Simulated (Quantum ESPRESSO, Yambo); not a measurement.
# HfS2 (1T monolayer): G0W0 with Yambo, start to end, part 2 of 2

Aim: the G0W0 gap of HfS2 (1T monolayer) on PBE, step by step.

Quantum ESPRESSO 7.5 and Yambo 5.3.0; PBE and many-body steps on it, plane waves. Known limits of the many-body steps: not at the basis limit; no spin-orbit coupling.

So far. Step 3 (Bands along the symmetry lines): The gap is 1.333 eV, −0.019 eV from the run before at this level. Step 4 (Empty states on the mesh, 6×6×1 mesh, 369 bands): On this mesh the gap is 1.333 eV.

**5. Conversion and set-up**

This step: Yambo 5.3.0; conversion and set-up on PBE, plane waves, norm-conserving pseudopotentials.

The states are converted to the many-body program's format and the q mesh is built.

Launch:

```
$ (cd o/x.save; p2y > p2y.log; mv SAVE ../..); yambo > setup.log
```

The log of the run:

```text
 Yambo, version 5.3.0

 [02] CORE Variables Setup
 =========================

  [02.01] Unit cells
  ==================

  Cell kind             :  HCP
  Atoms in the cell     :  Hf  S
  number of Hf atoms    :  1
  number of S  atoms    :  2

  List of atomic masses
  Mass of Hf    :  178.4900
  Mass of S     :  32.06000

  List of atomic coordinates    : [cc]
  Hf1       :   0.00000   0.00000  15.11781  order 1
  S1       : -0.29953E-10   3.9826       17.849      order 2
  S2       :   3.44908   1.99132  12.38683  order 3

  Alat factors          :   6.89815   5.97397  30.23562 [a.u.]
  Direct lattice volume :   1245.99    [a.u.]
  Direct lattice vectors:  A[ 1 ]  A[ 2 ]  A[ 3 ]
   A[ 1 ]:   1.0000     -0.63265E-10   0.0000      [iru]
    6.8982     -0.37795E-09   0.0000      [cc]
   A[ 2 ]: -0.500000  1.000000  0.000000  [iru]
  -3.449076  5.973974  0.000000  [cc]
   A[ 3 ]:  0.000000  0.000000  1.000000  [iru]
    0.00000   0.00000  30.23562  [cc]

  Recip. lattice volume :  0.199079 [a.u.]
  Recip. lattice vectors:  B[ 1 ]  B[ 2 ]  B[ 3 ]
   B[ 1 ]:  1.000000  0.500000  0.000000  [iku]
   0.910851  0.525880 -0.000000  [cc]
   B[ 2 ]:  0.63265E-10   1.0000       0.0000      [iku]
   0.57625E-10   1.0518      -0.0000      [cc]
   B[ 3 ]:  0.000000  0.000000  1.000000  [iku]
  -0.000000 -0.000000  0.207807  [cc]

  [02.02] Symmetries
  ==================

  Inversion symmetry    : yes
  Spatial inversion     : yes
  Inversion index       :   7
  K-space Time-reversal : no
  Magnetic symmetries   : no
  Group table correct   : yes
  Symmetries units      :  [cc]

   [S  1]:   1.0000      0.47238E-27   0.0000      0.47853E-16   1.0000       0.0000       0.0000       0.0000       1.0000
   [S  2]:   1.0000     -0.10958E-09   0.0000     -0.15816E-09  -1.0000       0.0000       0.0000       0.0000      -1.0000
   [S  3]: -0.500000  0.866025  0.000000 -0.866025 -0.500000  0.000000  0.000000  0.000000  1.000000
[...]
[S 11]:  0.500000  0.866025  0.000000  0.866025 -0.500000  0.000000  0.000000  0.000000  1.000000
   [S 12]:  0.500000 -0.866025  0.000000 -0.866025 -0.500000  0.000000  0.000000  0.000000  1.000000

  [02.03] Reciprocal space
  ========================

  nG shells         :  2915
  nG charge         :   59441
  nG WFs            :   9431
  nC WFs            :   7476
  G-vecs. in first 80 shells:  [ Number ]
     1    3    5    7    9   11   17   29   41
    53   55   67   69   81   93   95  107  113
   125  137  139  151  163  175  177  189  195
[...]
787   799   801   825   837   849   861   885
  ...
  Shell energy in first 80 shells:  [ mHa ]
[...]
4232.02      4271.92      4371.59      4411.49      4649.00      4768.54      4785.12      4825.02      4858.19
    4929.70      4977.89      4999.48      5064.26      5172.22      5253.58      5308.34      5321.64      5323.36
[...]
K/Q-points units:
  rlu = crystal or reduced units; cc = cartesian coordinates; iku = interal k-units

  K [1]          [rlu]:  0.000000  0.000000  0.000000
         WF components:   7443
  K [2]          [rlu]:  0.12296E-26  0.16667       0.0000
         WF components:   7435
  K [3]          [rlu]:  0.24591E-26  0.33333       0.0000
         WF components:   7430
  K [4]          [rlu]: -0.68119E-26 -0.50000       0.0000
         WF components:   7426
  K [5]          [rlu]:  0.166667  0.166667  0.000000
         WF components:   7430
  K [6]          [rlu]:  0.166667  0.333333  0.000000
         WF components:   7454
  K [7]          [rlu]:  0.333333  0.333333  0.000000
         WF components:   7476

  [02.05] Energies & Occupations
  ==============================

  [X] === General ===
  [X] Electronic Temperature                        :  0.000000  0.000000 [eV K]
  [X] Bosonic    Temperature                        :  0.000000  0.000000 [eV K]
  [X] Finite Temperature mode                       : no
  [X] El. density                                   :  0.12998E+24 [cm-3]
  [X] Fermi Level                                   : -1.496327 [eV]

  [X] === Gaps and Widths ===
  [X] Conduction Band Min                           :  1.332934 [eV]
  [X] Valence Band Max                              :  0.000000 [eV]
  [X] Filled Bands                                  :  12
  [X] Empty Bands                                   :    13   369
  [X] Direct Gap                                    :  2.101190 [eV]
  [X] Direct Gap localized at k                     :  1
  [X] Indirect Gap                                  :  1.332934 [eV]
  [X] Indirect Gap between kpts                     :   1   4
  [X] Last valence band width                       :  1.727532 [eV]
  [X] 1st conduction band width                     :  1.477326 [eV]

  E @ K [1]:  [eV]
  -61.99876 -30.62630 -30.52301 -30.52301 -12.75723 -11.37356  -3.97816  -2.58542
[...]
occ @ K [1]
[...]
E @ K [2]:  [eV]
[...]
occ @ K [2]
[...]
E @ K [3]:  [eV]
[...]
occ @ K [3]
[...]
E @ K [4]:  [eV]
[...]
occ @ K [4]
[...]
E @ K [5]:  [eV]
[...]
occ @ K [5]
[...]
E @ K [6]:  [eV]
[...]
occ @ K [6]
[...]
E @ K [7]:  [eV]
[...]
occ @ K [7]
[...]
2.000000  2.000000  2.000000  2.000000  0.000000  0.000000  0.000000  0.000000
   0.000000  0.000000  0.000000  0.000000  0.000000  0.000000  0.000000  0.000000

 [03] Transferred momenta grid and indexing
 ==========================================

 IBZ Q-points                                      :   7
 BZ  Q-points                                      :   36

 K/Q-points units:
 rlu = crystal or reduced units; cc = cartesian coordinates; iku = interal k-units

 Q [1]          [rlu]:  0.000000  0.000000  0.000000
 Q [2]          [rlu]:  0.92093E-17  0.16667       0.0000
 Q [3]          [rlu]:  0.18419E-16  0.33333       0.0000
 Q [4]          [rlu]: -0.27628E-16 -0.50000       0.0000
 Q [5]          [rlu]:  0.166667  0.166667  0.000000
 Q [6]          [rlu]:  0.166667  0.333333  0.000000
 Q [7]          [rlu]:  0.333333  0.333333  0.000000

  [03.01] X indexes
  =================

   [03.01.01] Sigma indexes
   ========================

 [06] Game Over & Game summary
```

**6. Screening and self-energy, 6×6×1 mesh, 369 bands, screening to 176.9 eV**

Now the one-shot GW correction: screening in the RPA, then the self-energy of the levels asked for.

This step: G0W0 on PBE, plane waves, norm-conserving pseudopotentials.

gw3.in

```
HF_and_locXC
gw0
dyson
ppa
em1d
rim_cut
rim_w
RandQpts= 3000000
RandGvec= 100 RL
CUTGeo= "slab z"
RandGvecW= 9 RL
EXXRLvcs= 50 Ry
VXCRLvcs= 200 Ry
Chimod= "HARTREE"
% BndsRnXp
 1 | 369 |
%
NGsBlkXp= 13 Ry
% LongDrXp
 1 | 1 | 0 |
%
% GbndRnge
 1 | 369 |
%
DysSolver= "n"
ExtendOut
PPAPntXp= 27.21138 eV
% QPkrange
 1 | 1 | 11 | 14 |
 4 | 4 | 11 | 14 |
%
```

Launch:

```
$ OMP_NUM_THREADS=1 mpirun -n 8 yambo -F gw3.in -J gw3 -C gw3 > gw3.log
```

The log of the run:

```text
 Yambo, version 5.3.0

 [02] CORE Variables Setup
 =========================

  [... cell, symmetries and grids as in the set-up ...]

  [02.05] Energies & Occupations
  ==============================

  [X] === General ===
  [X] Electronic Temperature                        :  0.000000  0.000000 [eV K]
  [X] Bosonic    Temperature                        :  0.000000  0.000000 [eV K]
  [X] Finite Temperature mode                       : no
  [X] El. density                                   :  0.12998E+24 [cm-3]
  [X] Fermi Level                                   : -1.496327 [eV]

  [X] === Gaps and Widths ===
  [X] Conduction Band Min                           :  1.332934 [eV]
  [X] Valence Band Max                              :  0.000000 [eV]
  [X] Filled Bands                                  :  12
  [X] Empty Bands                                   :    13   369
  [X] Direct Gap                                    :  2.101190 [eV]
  [X] Direct Gap localized at k                     :  1
  [X] Indirect Gap                                  :  1.332934 [eV]
  [X] Indirect Gap between kpts                     :   1   4
  [X] Last valence band width                       :  1.727532 [eV]
  [X] 1st conduction band width                     :  1.477326 [eV]

 [03] Transferred momenta grid and indexing
 ==========================================

 IBZ Q-points                                      :   7
 BZ  Q-points                                      :   36

 K/Q-points units:
 rlu = crystal or reduced units; cc = cartesian coordinates; iku = interal k-units

 Q [1]          [rlu]:  0.000000  0.000000  0.000000
 Q [2]          [rlu]:  0.92093E-17  0.16667       0.0000
 Q [3]          [rlu]:  0.18419E-16  0.33333       0.0000
 Q [4]          [rlu]: -0.27628E-16 -0.50000       0.0000
 Q [5]          [rlu]:  0.166667  0.166667  0.000000
 Q [6]          [rlu]:  0.166667  0.333333  0.000000
 Q [7]          [rlu]:  0.333333  0.333333  0.000000

 [04] Coloumb potential Random Integration (RIM)
 ===============================================

 Performing RIM of v_slab

  [04.01] RIM initialization
  ==========================

  * Diagonal components only detected *

  8 x (sBL volume)        :  0.044240 [a.u.]
  sBZ random points       :  3000000
  Points outside the sBZ  :  24000829
  RL volume               :  0.199079 [a.u.]
  Integrated volume       :  0.199072 [a.u.]

  [04.02] RIM integrals
  =====================

  Gamma point sphere radius             :  0.041160 [a.u.]
  Points outside the sphere             :  2398884
  [Int_sBZ(q=0) 1/q^2]*(Vol_sBZ)^(-1/3) =:  7.559467
                                 should be <:  7.795600

  Summary of Coulomb integrals for non-metallic bands |Q|[au] RIM/Bare

  Q [1] 0.100000E-4 0.969710 * Q [2] 0.175293 1.032737
  Q [5] 0.303617 1.033899 * Q [3] 0.350587 1.028995
  Q [6] 0.463782 1.019143 * Q [4] 0.525880 1.015250
  Q [7] 0.607234 1.011641
  Non-periodic chartesian directions : none
  Optical renormalization            :  30.23562 [au]
  Polarizability dimension           : length

 [05] Coloumb potential CutOffslab
 =================================

 Cut directionsZ
 Slab Cutoff:Z
 Symmetry test passed : yes

 [06] Dipoles
 ============

  [06.01] Setup: observables and procedures
  =========================================

  [WARNING] [x,Vnl] slows the Dipoles computation. To neglect it rename the ns.kb_pp file

 [07] Dynamic Dielectric Matrix (PPA)
 ====================================

 [SLK-Inversion]  Pools        :  2
 [SLK-Inversion]  BLACS grid   :  2  2

 [WR./gw3//ndb.pp]---------------------------------------------------------------
  Brillouin Zone Q/K grids (IBZ/BZ)                :    7   36    7   36
  RL vectors                                       :   9439 [WF]
  Coulomb cutoff potential                         : slab z
  Electronic Temperature                           :  0.000000 [K]
  Bosonic    Temperature                           :  0.000000 [K]
  PPA    diel. fun.  energies                      : Perdew, Burke & Ernzerhof(X)+Perdew, Burke & Ernzerhof(C)
  wavefunctions                                    : Perdew, Burke & Ernzerhof(X)+Perdew, Burke & Ernzerhof(C)
  Global Gauge                                     : length
  X matrix size                                    :   971
  X band range                                     :     1   369
  X e/h energy range                               : -1.000000 -1.000000 [eV]
  X Time ordering                                  : R
  X Hxc Kernel                                     : HARTREE
  X Drude frequency                                :  0.000000  0.000000
  X poles                                          :  100.0000 [o/o]
  RL vectors in the sum                            :   9439
  [r,Vnl] included                                 : yes
  Field direction                                  :  0.707107E-5  0.707107E-5   0.00000
  BZ energy Double Grid                            : no
  BZ energy DbGd points                            : 0
  BZ Q point size factor                           : -1.000000
  X Optical Averaged directions                    : none

 [08] Local Exchange-Correlation + Non-Local Fock
 ================================================

 [VXC] Plane waves :   59441
 [EXS] Plane waves :   7467

 QP @ state[ 1 ] K range:  1  1
 QP @ state[ 1 ] b range:  11  14
 QP @ state[ 2 ] K range:   4   4
 QP @ state[ 2 ] b range:  11  14

 [xc] Functional : Perdew, Burke & Ernzerhof(X)+Perdew, Burke & Ernzerhof(C)
 [xc] LIBXC used to calculate xc functional
  PP Number of Atomic Species                      :  2
  NLCC RL compoments                               :   59441
  PP Number of Atomic Species                      :  2
  NLCC RL compoments                               :   59441

 [xc] E_xc :  -10.51400 [Ha]
      E_xc :  -21.02800 [Ry]

  Local XC kind (lXC) : Perdew, Burke & Ernzerhof(X)+Perdew, Burke & Ernzerhof(C)
  Non-Local XC kind (nlXC) : Hartree-Fock

  Corrections @ K [1] :  [eV]
 <11|nlXC|11> = -16.01744  0.19564E-17 <11|lXC|11> = -13.59103  0.70806E-16
 <12|nlXC|12> = -16.01744  0.34821E-17 <12|lXC|12> = -13.59103 -0.94408E-16
 <13|nlXC|13> = -7.920624 -0.24395E-17 <13|lXC|13> = -13.30903  0.68717E-33
 <14|nlXC|14> = -7.920612 -0.17915E-17 <14|lXC|14> = -13.30903  0.75527E-15

  Corrections @ K [4] :  [eV]
 <11|nlXC|11> = -15.81068 -0.17136E-16 <11|lXC|11> = -12.60745  0.94408E-16
 <12|nlXC|12> = -16.18620 -0.43198E-17 <12|lXC|12> = -13.17997  0.47204E-16
 <13|nlXC|13> = -7.897412  0.19633E-18 <13|lXC|13> = -12.36546  0.14161E-15
 <14|nlXC|14> = -7.929120  0.52976E-19 <14|lXC|14> = -14.59204  0.23602E-16

 [09] Dyson equation: Newton solver
 ==================================

  [09.01] RIM-W interpolation
  ===========================

  [WARNING] RIM-W works only for 2D semiconductors with slab cutoff
  Found compatible q grid: 2D
  q_min[ 1 ]:  0.16667      0.54922E-11   0.0000     [rlu]
   0.166667  0.083333  0.000000 [iku]
  q_min[ 2 ]:  0.93501E-11  0.16667       0.0000     [rlu]
   0.19894E-10  0.16667       0.0000     [iku]
  G-vectors :   9
  G-vectors loaded:   63
  Number of interpolated frequencies:  2

  Evaluating coefficients q = 0
  Evaluating coefficients q = 0

  [09.02] RIM-W integrals
  =======================

  8 x (sBL volume)        :  0.044240 [a.u.]
  sBZ random points       :  3000000
  Points outside the sBZ  :  24000829
  RL volume               :  0.199079 [a.u.]
  Integrated volume       :  0.199072 [a.u.]

  [09.03] RIM integrals
  =====================

  Comparison between head Wc = W - v averages: < Wc > [au] RIM-W/RIM

   < -Wc [Q = 1] > 0.316776E-1 0.367970E-4 * < -Wc [Q = 2] > 0.004669 0.004483
   < -Wc [Q = 3] > 0.841394E-3 0.824600E-3 * < -Wc [Q = 4] > 0.289104E-3 0.286134E-3
   < -Wc [Q = 5] > 0.001224 0.001194 * < -Wc [Q = 6] > 0.405753E-3 0.401055E-3
   < -Wc [Q = 7] > 0.196207E-3 0.194855E-3

  Comparison between head Wc = W - v averages: < Wc > [au] RIM-W/RIM

   < -Wc [G = 1,G`=0] > 0.316776E-1 0.367970E-4 * < -Wc [G = 2,G`=0] >-0.002129 0.000000
   < -Wc [G = 3,G`=0] >-0.002128 0.000000 * < -Wc [G = 4,G`=0] > 0.506445E-4  0.00000
   < -Wc [G = 5,G`=0] > 0.506249E-4  0.00000 * < -Wc [G = 6,G`=0] > 0.114779E-3  0.00000
   < -Wc [G = 7,G`=0] > 0.114814E-3  0.00000 * < -Wc [G = 8,G`=0] >-0.331472E-4  0.00000
   < -Wc [G = 9,G`=0] >-0.331533E-4  0.00000

 [10] G0W0 (W PPA)
 =================

 [  GW  ] Bands range     :     1   369
 [GW/PPA] G damping       :  0.100000 [eV]

 QP @ state[ 1 ] K range:  1  1
 QP @ state[ 1 ] b range:  11  14
 QP @ state[ 2 ] K range:   4   4
 QP @ state[ 2 ] b range:  11  14

  Sc/G bands                                       :     1   369
  Sc/G damping                                     :  0.100000 ev
  Sc bands terminator                              : no
  Sx RL components                                 :   7467

  QP @ state[ 1 ] K range                          :  1  1
  QP @ state[ 1 ] b range                          :  11  14
  QP @ state[ 2 ] K range                          :   4   4
  QP @ state[ 2 ] b range                          :  11  14
  GF energies kind                                 : Perdew, Burke & Ernzerhof(X)+Perdew, Burke & Ernzerhof(C)
  GF WF`s kind                                     : Perdew, Burke & Ernzerhof(X)+Perdew, Burke & Ernzerhof(C)
  Xs energies kind                                 : Perdew, Burke & Ernzerhof(X)+Perdew, Burke & Ernzerhof(C)
  Xs WF`s kind                                     : Perdew, Burke & Ernzerhof(X)+Perdew, Burke & Ernzerhof(C)

 [14] Game Over & Game summary
```

Numbers from this step:

| Quantity | Value |
| --- | --- |
| G0W0 gap on the points computed | 2.976 eV |
| starting gap on the mesh | 1.333 eV |
| k of the valence top | 0, 0, 0 |
| k of the conduction bottom | 0, -0.5, 0 |
| least direct G0W0 gap on the computed points | 3.943 eV |
| Z at the valence top | 0.7545 |
| Z at the conduction bottom | 0.7699 |

The gap on the mesh goes from 1.33 eV to 2.98 eV, a correction of +1.64 eV.

Limits: finite bands, cutoff and mesh; no spin-orbit coupling. v1 is the top filled band, c1 the lowest empty one. Levels before and after the correction, in eV, zero at the valence-band top of each column:

```csv
,conduction bottom,valence top
Kohn-Sham,1.33,0.00
G0W0,2.98,0.00
```

```csv
,level,energy (eV)
Kohn-Sham,Γ v2-v1,0.000
Kohn-Sham,Γ c1-c2,2.101
Kohn-Sham,(0 -0.5 0) v2,-1.238
Kohn-Sham,(0 -0.5 0) v1,-1.045
Kohn-Sham,(0 -0.5 0) c1,1.333
Kohn-Sham,(0 -0.5 0) c2,4.116
G0W0,Γ v2-v1,0.000
G0W0,Γ c1-c2,3.943
G0W0,(0 -0.5 0) v2,-1.364
G0W0,(0 -0.5 0) v1,-1.128
G0W0,(0 -0.5 0) c1,2.976
G0W0,(0 -0.5 0) c2,6.152
```

**7. Where the time went**

Times are wall times on the hardware named with each run, good to a factor of about two.

```csv
step,time,memory (GiB)
ground state,6.1 s,0.75
bands along the symmetry lines,4 s,0.69
empty states on the mesh,49 s,1.5
```

**8. Results**

| Property | Result |
| --- | --- |
| PBE gap | 1.33 eV, indirect |
| G0W0 gap on the mesh | 2.98 eV |
| GW settings | 6×6×1 mesh, 369 bands, screening to 176.9 eV, Godby-Needs plasmon pole |
| known limits | not at the basis limit; no spin-orbit coupling |

**Reading.** G0W0 moves the gap on the mesh from 1.33 eV to 2.98 eV (+1.64 eV), with Z of 0.75 and 0.77 at the edges. Only 2 of the mesh's irreducible points were corrected, so a valley elsewhere could overtake. The dearest step here is «screening and self-energy». Bands and cutoff are finite, so the gap is not at the basis limit. The miss can reach some tenths of an eV and take either sign; the mesh is an error of its own. In the G0W0 run levels were corrected at 2 k points alone, so a gap called «on the mesh» is the least over those, and an edge elsewhere would be missed. The many-body steps are scalar-relativistic: spin-orbit coupling is not in them.

[Paths, hosts, dates, memory and timing lines, banners, echoed tables and standing remarks are left out of the program output.]

[Logs are printed without paths, hosts, clocks, repeated set-up lines and the standing remarks that a program may print on its own settings, such as how far it seeks lower states.]

[Runs of the session that timed out or met a known fault of the program may be left out.]

[Hosts, paths, dates, database ids (printed as entryN), source tags and the programs' standing remarks are cut or masked in the printed files.]
